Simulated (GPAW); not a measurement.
```
! title: A Li chain with one Au atom in line: converging a transmission
! method: GPAW LCAO, PAW setups; Landauer transmission from Green's functions with principal layers (ASE), zero bias (and 1 further level or step)
! program: GPAW 26.7.0
! settings of one run: szp(dzp) basis, PBE, grid spacing 0.2 Å, smearing width 0.1 eV, energies (-2, 2, 0.05) eV, broadening 0.0001 eV, 1×1×3 SCF mesh, 13 k-points along the leads, period 8.85 Å, temperature 300 K, bias (0.1, 0.2, 0.5, 1, 1.5, 2) V
! cost: 17 runs, 5.5 min in all on 1 thread of Arm Neoverse V2, shared host (the runs of this entry)
! notes: The geometry was built from estimated bond lengths and not relaxed, so the numbers describe this model structure. The run had no spin polarisation, so a magnetic state, which chains and small molecules with open shells often have, wasn’t tested. Spin-orbit coupling is left out, which matters for the heavy atoms here. The currents use the zero-bias T(E) throughout, which holds only while the bias is small against the distance to the nearest feature.
! conductance at the base settings: 0.218 G₀
! range over the k-points along the junction cell (1 to 6): 0.218 to 0.222 G₀
! range over the density threshold (1.0e-6 to 0.1): 0.215 to 0.218 G₀
! range over the grid spacing (0.14 to 0.3 Å): 0.217 to 0.219 G₀
! range over the k-points along the lead (2 to 30): 0.218 to 0.218 G₀
CELL_PARAMETERS angstrom
9.00000 0.00000 0.00000
0.00000 9.00000 0.00000
0.00000 0.00000 31.81920
ATOMIC_POSITIONS crystal
Li 0.50000 0.50000 0.04636
Li 0.50000 0.50000 0.13907
Li 0.50000 0.50000 0.23178
Li 0.50000 0.50000 0.32449
Li 0.50000 0.50000 0.41720
Au 0.50000 0.50000 0.50000
Li 0.50000 0.50000 0.58280
Li 0.50000 0.50000 0.67551
Li 0.50000 0.50000 0.76822
Li 0.50000 0.50000 0.86093
Li 0.50000 0.50000 0.95364
```

[Logs are printed without paths, hosts, clocks, repeated set-up lines and the standing remarks that a program may print on its own settings, such as how far it seeks lower states.]

[Hosts, paths, dates, database ids (printed as entryN), source tags and the programs' standing remarks are cut or masked in the printed files.]
